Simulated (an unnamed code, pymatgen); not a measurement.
# Indexing a powder pattern

Radiation: neutrons of λ = 1.622 Å. One phase. Its formula is Sr2MgP2. Its calculated density is 3.31 g/cm³.

Calculated pattern (pymatgen): kinematic powder neutron diffraction, constant wavelength, bound coherent scattering lengths of natural elements, Lorentz factor 1/(sin² θ cos θ), nuclear scattering alone, no thermal factor. In this Laue class inequivalent planes fall at the same angle; a line is named by one strong member, which may differ between radiations. Listed are all lines between 10° and 70°.

| 2θ (°) | d (Å) | I |
| --- | --- | --- |
| 14.723 | 6.3294 | 5.5 |
| 22.088 | 4.2336 | 15.0 |
| 26.649 | 3.5190 | 19.5 |
| 29.697 | 3.1647 | 13.5 |
| 37.320 | 2.5348 | 91.5 |
| 38.755 | 2.4443 | 100.0 |
| 41.670 | 2.2802 | 4.6 |
| 45.055 | 2.1168 | 4.0 |
| 45.213 | 2.1098 | 1.5 |
| 47.655 | 2.0075 | 6.8 |
| 49.573 | 1.9345 | 32.2 |
| 50.870 | 1.8883 | 4.2 |
| 54.894 | 1.7595 | 47.1 |
| 60.905 | 1.6002 | 4.9 |
| 61.033 | 1.5971 | 5.7 |
| 61.665 | 1.5823 | 3.7 |
| 63.037 | 1.5514 | 8.7 |
| 65.738 | 1.4943 | 2.8 |
| 66.345 | 1.4822 | 35.5 |
| 69.212 | 1.4280 | 66.9 |

**Task.** Index the lines, give the cell and say what the absences tell of the space group.

A cell with hexagonal axes accounts for every line: 1/d² = 4(h² + hk + k²)/(3a²) + l²/c². Least squares over the listed lines gives 4/(3a²) = 0.055793 and 1/c² = 0.024962 Å⁻².

```
2θ (°)  1/d² obs  hkl  1/d² calc
14.723   0.02496  001    0.02496
22.088   0.05579  100    0.05579
26.649   0.08076  101    0.08075
29.697   0.09985  002    0.09985
37.320   0.15564  012    0.15564
38.755   0.16737  110    0.16738
41.670   0.19234  111    0.19234
45.055   0.22317  200    0.22317
45.213   0.22466  003    0.22466
47.655   0.24813  021    0.24813
49.573   0.26723  112    0.26723
50.870   0.28045  013    0.28045
54.894   0.32302  202    0.32302
60.905   0.39055  210    0.39055
61.033   0.39203  113    0.39204
61.665   0.39939  004    0.39939
63.037   0.41551  211    0.41551
65.738   0.44783  203    0.44783
66.345   0.45519  104    0.45518
69.212   0.49040  122    0.49040
```

Cell: a = 4.8886 Å, c = 6.3294 Å; volume 131.0 Å³.

In the true structure no condition holds for general hkl: the lattice is primitive. The space group sets no further condition on zones or rows. Absences alone leave P3, P-3, P312, P321, P3m1, P31m, P-31m, P-3m1, P6, P-6, P6/m, P622, P6mm, P-6m2, P-62m and P6/mmm; intensities must choose among them.

Z = ρV/(1.6605 M) = 3.31 × 131.0/(1.6605 × 261.49) = 1.00, so Z = 1.

Structure used (Sr2MgP2, P-3m1 (no. 164)):

| site | atom | x | y | z |
| --- | --- | --- | --- | --- |
| 2d | Sr | 2/3 | 1/3 | 0.2941 |
| 2d | P | 2/3 | 1/3 | 0.8013 |
| 1a | Mg | 0 | 0 | 0 |

A made-up structure: cell and coordinates come from a PBEsol relaxation of a made-up starting structure.

Measured cost of the runs behind these results (Sr2MgP2), all on 4 threads of AMD EPYC 7B13 (Zen 3), shared host:

| program | run | level | atoms | k-mesh | cutoff | wall time |
| --- | --- | --- | --- | --- | --- | --- |
| pymatgen | neutron powder pattern | – | – | – | – | 1.6 s |
| unnamed code | cell relaxation | PBEsol | 5 | 6×6×4 | 420 eV | 12 s |

[Logs are printed without paths, hosts, clocks, repeated set-up lines and the standing remarks that a program may print on its own settings, such as how far it seeks lower states.]

[A formula made up here can match a known compound.]
